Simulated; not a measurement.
# V_Si (−2) in a 96-atom cell of SiO2 (P4_2/mnm), part 2 of 2

Aim: the structure, spin and electronic states of V_Si in SiO2 (P4_2/mnm) with charge −2. The model is a cell of 96 host atoms with 1 Si taken out.

Plane-wave PAW DFT, r2SCAN; relaxation and single points of a defect supercell at fixed charge in a uniform background.

So far: The starting structure; Relaxation, r2SCAN.

### Step 2. Relaxation, r2SCAN (continued)

Level of this step: plane-wave PAW DFT, r2SCAN; relaxation of all atoms of a defect supercell at fixed charge in a uniform background; PAW set soft_1.

Step by step:

```
step  energy less that of the first step (eV)  largest force component (eV/Å)
   1                                   0.0000                          4.5373
   2                                  -3.0125                          3.4601
   3                                  -5.0463                          0.6270
   4                                  -5.1359                          0.2591
   5                                  -5.1432                          0.2101
   6                                  -5.1458                          0.1490
   7                                  -5.1532                          0.0331
   8                                  -5.1534                          0.0297
   9                                  -5.1513                          0.0964
  10                                  -5.1537                          0.0117
```

Relaxation step 9 was tried and not accepted.

The atoms that moved most (Å, from the sites as typed, ahead of the random displacement, the mean shift of all atoms taken out):

```
atom      dx      dy      dz  length
 O22   0.068  -0.049  -0.122   0.148
 O24  -0.049   0.068  -0.122   0.148
 O81   0.050  -0.067   0.121   0.147
 O83  -0.067   0.050   0.121   0.147
Si74   0.002   0.002  -0.104   0.104
Si14  -0.002  -0.002   0.101   0.101
 O79  -0.052  -0.051  -0.009   0.073
 O88   0.051   0.051   0.008   0.073
```

The largest force component ends at 0.0117 eV/Å, within the tolerance of 0.02 eV/Å. The energy fell by 5.15 eV, counted from the randomly displaced start.

The atoms nearest to the centre after the run:

```
atom  distance (Å)
 O79         1.884
 O88         1.885
 O83         1.902
 O24         1.905
 O81         1.907
 O22         1.910
Si74         2.564
Si14         2.569
```

### Step 3. Levels and charges at this geometry

Defect states can disperse in a cell of this size, so the energy is taken again at a 2×2×2 shifted mesh, on the relaxed structure. This run also reports how far each state near the gap is spread, and the spin density at the nuclei.

The sampling is now a 2×2×2 shifted mesh.

Input file qm2_M2.point/input.yaml:

```yaml
crystal:
  checkpoint: "../qm2_M2.relax.run"
  host: checkpoint
total_charge: -2
basis:
  ecutwfc: 500
  xc_grid: 2
hamiltonian:
  xc: r2scan
  pseudopotentials: { kind: paw, paw: { folder: soft_1 } }
kpoints:
  mp_grid: { grid: [2, 2, 2], shift: [0.5, 0.5, 0.5] }
magnetization:
  spin_polarized: true
  initial_magnetization: 2
  spin_locking: { lock_magnetization: hard }
scf:
  occupations: { method: fermi_dirac, width: 0.01 }
  max_iter: 80
output:
  forces: true
  eigenvalues: true
  charged_corrections:
    epsilon: [3.41, 3.41, 3.58]
    static_epsilon: [11.6, 11.6, 9.01]
    defect_position: [0.5, 0.5, 0.5]
  eigenstates: { localisation: true }
  populations: true
  efg: {}
checkpoint:
  read: "../qm2_M2.relax.run"
  write: "../qm2_M2.point.run"
  compress: false
  write_wavefunctions: false
  write_every: 100000
```

The run is started by

```sh
$ dft run input.yaml --threads 4 --pin off --max-ram 15073MiB --backend cpu --events-out ev --progress --plain --runs-dir out
```

Numbers of over 12 decimals in the logs are rounded to 6 here.

The program printed:

```text
[...]
crystal.checkpoint: the structure is that of <dir>, a `relax` run, at its step 10: its result, under r2scan at a charge of -2 e; 95 atoms read, 0 with a starting moment; crystal.structure_sha256 for this input is
[...]
Crystal: 95 atoms, lattice volume = 747.688 Å³
Basis set: ecut = 500 eV, 18959 PW (Γ), exchange–correlation on 150×150×180 points (8 copies of the dense FFT grid, shifted against one another)
Bands: 351, of which v1, the nominal top of the filled ones, is band 255 counted from 1 (254 counted from 0)
Symmetry: 1 space group operations
[...]
k-points: 4 of 8 (time reversal used)
[...]
Stability of the state it starts from, as read at its close in the collinear treatment: not read, because the mixer in use, unlike msr1, does not test its closes by its own steps (another_mixer); its run was given moments
Starting moments: Σ|m| = 2 μB on 95 of 95 sites; this step starts from the density that it was given
[...]
SCF iter  17: F=-56275.776799 eV  HF=-56275.776799 eV  |F-HF|=2.91e-11  |Δ(HF+E_count)|=   7.76e-9  Δρ=7.51e-7 (↑6.04e-7 ↓7.51e-7)  dr2=6.06e-9  dr2_τ=1.10e-10  dr2_m=3.98e-10  M=2.000 μB ∫|m|=2.231 μB  ethr=9.64e-12  ⟨swp⟩=3.9  Hψ=6166  notcnv=0
SCF 1 converged in 17 iterations: F = -56275.776799 eV  dr2 = 6.06e-9
[...]
this state was not tested for a lower state beside it, because the mixer in use, unlike msr1, does not test its closes by its own steps (another_mixer; see scf.mixing.algorithm and scf.lower_state_search)
SCF converged after 17 iterations
Magnetization: 2.0000 μB (256.0000 up, 254.0000 down)
Absolute magnetization: 2.2308 μB (∫|ρ↑−ρ↓|, with the PAW one-centre terms)
[...]
Per-site moments (μB) at R_I (Å): [(-0.000368873, 0.722428), (-0.000152374, 0.725639), (-0.000260852, 0.718310), [... 92 left out ...]
Free energy (F): -56275.776799 eV
[...]
Internal energy: -56275.772579 eV  (E = F + TS)
E sigma→0 (E₀):  -56275.774689 eV
Entropy (-TS):   -0.004220 eV (-0.044 meV/atom)
Fermi energy:    9.681994 (↑ 13.151030, ↓ 9.677083) eV
[...]
--- Forces (eV/Å), atoms counted from 1 ---
  atom   1  Si    -0.00174033    -0.00219409    -0.00041205
  atom   2  Si    -0.04111173    -0.04312860     0.01608182
  [... 11 atoms left out ...]
  atom  14  Si     0.05110515     0.05059027    -0.12087933
  [... 7 atoms left out ...]
  atom  22  O     -0.09271633    -0.02586908     0.09663787
  [... 1 atom left out ...]
  atom  24  O     -0.02599376    -0.09339505     0.09755556
  [... 29 atoms left out ...]
  atom  54  O      0.01456372    -0.00939764    -0.02207380
  [... 13 atoms left out ...]
  atom  68  O      0.01001881    -0.01557671     0.02775936
  [... 5 atoms left out ...]
  atom  74  Si    -0.04971920    -0.05253087     0.13209460
  [... 4 atoms left out ...]
  atom  79  O     -0.00866689    -0.01110867     0.04811656
  [... 1 atom left out ...]
  atom  81  O      0.02495967     0.09258473    -0.10049412
  [... 1 atom left out ...]
  atom  83  O      0.09346828     0.02417853    -0.10163463
  [... 4 atoms left out ...]
  atom  88  O      0.01633540     0.01202152    -0.04857438
  [... 7 atoms left out ...]
  max |Σ_I F_I| component: 4.02e-3 eV/Å
--- PAW observables at the nuclei: V_zz in 10²¹ V/m², potentials from the cell's mean, atoms counted from 1 ---
  [... 26 lines on atoms farther from the defect left out ...]
  atom  14  Si V_zz =    +3.438447   η = 0.6574   by run symmetry: allowed
            electrostatic potential = -1360.105236 V   contact ρ = 12843.246980 e/Å³   contact ρ_s (e/Å³): all electrons -0.182851, valence -0.179773
  [... 14 lines on atoms farther from the defect left out ...]
  atom  22  O  V_zz =    +7.936454   η = 0.6379   by run symmetry: allowed
[...]
atom  24  O  V_zz =    +7.942030   η = 0.6315   by run symmetry: allowed
[...]
atom  54  O  V_zz =   -11.142392   η = 0.1973   by run symmetry: allowed
[...]
atom  68  O  V_zz =   -11.140646   η = 0.1983   by run symmetry: allowed
[...]
atom  74  Si V_zz =    +3.454610   η = 0.6751   by run symmetry: allowed
[...]
atom  79  O  V_zz =    +5.458558   η = 0.9641   by run symmetry: allowed
[...]
atom  81  O  V_zz =    +8.026751   η = 0.5306   by run symmetry: allowed
[...]
atom  83  O  V_zz =    +8.043192   η = 0.5139   by run symmetry: allowed
[...]
atom  88  O  V_zz =    -5.485720   η = 0.9538   by run symmetry: allowed
[...]
F Makov-Payne    = n/a  (the rows are of the electrons' constant alone; dft place-levels tells what screens the charge)
[...]
--- Band table (eV; the first three rows and the last of 8) ---
[...]
[... further k-points left out ...]
--- Löwdin populations: 95 sites ---
  site symbol       q [e]    m [muB]
     0     Si      2.3620    -0.0013
     1     Si      2.3585    -0.0006
  [... 11 atoms left out ...]
    13     Si      2.3433    -0.0136
  [... 7 atoms left out ...]
    21      O      6.6894     0.2475
  [... 1 atom left out ...]
    23      O      6.6895     0.2470
  [... 29 atoms left out ...]
    53      O      6.7307     0.0139
  [... 13 atoms left out ...]
    67      O      6.7307     0.0139
  [... 5 atoms left out ...]
    73     Si      2.3436    -0.0132
  [... 4 atoms left out ...]
    78      O      6.6810     0.2292
  [... 1 atom left out ...]
    80      O      6.6940     0.2374
  [... 1 atom left out ...]
    82      O      6.6947     0.2359
  [... 4 atoms left out ...]
    87      O      6.6776     0.2360
  [... 7 atoms left out ...]
  spilling = 0.012065 (of n_electrons = 510.000000)
```

Elapsed: 6.3 min, on 4 threads of Arm Neoverse V2, shared host; peak memory 6.8 GiB.

Under r2SCAN at a 2×2×2 shifted mesh the largest force component on this structure is 0.22 eV/Å, so it isn't at rest in these settings.

From eigenstates.tsv, first k-point; energies on the run's zero. The participation number counts the atoms that a state is spread over, of 95; bands count from 0.

```
spin  band  energy (eV)  occupation  participation  largest share on  share
down   248        9.174        1.00           17.4               O24   0.11
down   249        9.227        1.00           20.2               O88   0.14
down   250        9.280        1.00           13.3               O79   0.13
down   251        9.442        1.00           15.7               O83   0.12
down   252        9.546        1.00           13.0               O83   0.13
down   253        9.657        0.88            9.8               O81   0.16
down   254        9.788        0.00           12.7               O88   0.15
down   255        9.998        0.00           21.0               O88   0.09
down   256       16.652        0.00           85.3              Si40   0.02
down   257       17.815        0.00           66.9              Si37   0.03
down   258       18.084        0.00           63.2              Si40   0.04
  up   250        8.979        1.00           19.4               O88   0.11
  up   251        9.098        1.00           14.8               O24   0.13
  up   252        9.164        1.00           17.7               O81   0.12
  up   253        9.200        1.00           16.6               O83   0.11
  up   254        9.271        1.00           21.5               O83   0.11
  up   255        9.670        1.00           53.7               O83   0.04
  up   256       16.632        0.00           85.4              Si40   0.02
  up   257       17.811        0.00           66.8              Si37   0.03
  up   258       18.077        0.00           63.2              Si40   0.04
  up   259       18.144        0.00           66.0              Si13   0.05
  up   260       18.161        0.00           71.5              Si85   0.03
```

Valence electrons by atom (Löwdin), nearest atoms first, with the excess over far atoms of the same element, which can also hold differences between inequivalent host sites (the log counts sites from 0):

```
atom  distance from the centre (Å)  electrons  excess
 O79                          1.88      6.681  -0.061
 O88                          1.88      6.678  -0.064
 O83                          1.90      6.695  -0.047
 O24                          1.91      6.690  -0.052
 O81                          1.91      6.694  -0.048
 O22                          1.91      6.689  -0.053
Si74                          2.56      2.344  -0.011
Si14                          2.57      2.343  -0.011
```

The largest moments in the atoms' spheres: O22 0.19, O24 0.19, O81 0.18, O88 0.18, O83 0.18, O79 0.18 μB.

Isotropic hyperfine couplings from the contact spin densities (Fermi contact term with core polarisation, no dipolar part), the largest:

```
atom  isotope  distance from the centre (Å)  contact spin density (e/Å³)  A (MHz)
 O22      17O                          1.91                        0.387    -17.4
 O24      17O                          1.91                        0.386    -17.3
 O81      17O                          1.91                        0.354    -15.9
 O83      17O                          1.90                        0.353    -15.8
Si14     29Si                          2.57                       -0.183     12.0
Si74     29Si                          2.56                       -0.175     11.5
 O88      17O                          1.88                        0.217     -9.8
 O79      17O                          1.88                        0.211     -9.5
Si16     29Si                          3.22                      -0.0981      6.5
Si75     29Si                          3.22                      -0.0969      6.4
```

### Step 4. Outcome

```yaml
charge: −2
total_moment: 2.00 μB, locked in the input
energy_gained_in_the_first_finished_relaxation_of_this_state_as_set_up: 5.15 eV, from the randomly displaced start
largest_displacement_from_the_ideal_sites: 0.15 Å
atoms_nearest_to_the_centre: O 1.88, O 1.88, O 1.90, O 1.91, O 1.91, O 1.91 Å
states_at_the_filling_edge: filled in part
largest_moment_in_an_atom_s_sphere: 0.19 μB on O22; 5 others come within a tenth of that
```

In words: At charge −2 the cell relaxes by 5.15 eV from its start (a figure that depends in part on that start) in its first finished relaxation; after the last one (r2SCAN) atoms stand up to 0.15 Å from the ideal sites. The energy fell by 5.154 eV from the randomly displaced start; against the sites as typed, O22 ends farthest off, by 0.15 Å, once the mean shift is taken out. Under r2SCAN at a 2×2×2 shifted mesh, some levels at the filling edge are filled in part, under a smearing of 0.01 eV. Under r2SCAN the spin or a carrier reads as spread out; as far as it is, those hyperfine couplings shrink as the cell grows and aren't those of a centre alone. Limits: r2SCAN makes the gap too small and tends to spread out bound carriers; force components of up to 0.22 eV/Å remain in a run at the final settings.

[Logs are printed without paths, hosts, clocks, repeated set-up lines and the standing remarks that a program may print on its own settings, such as how far it seeks lower states.]

[Hosts, paths, dates, database ids (printed as entryN), source tags and the programs' standing remarks are cut or masked in the printed files.]

[A defect's name tells the site on which it was built; relaxed atoms can leave that site.]

[For some hosts the program warned that the k-mesh of the response run may be too coarse for force constants and the static dielectric constant; such warnings are not shown here.]
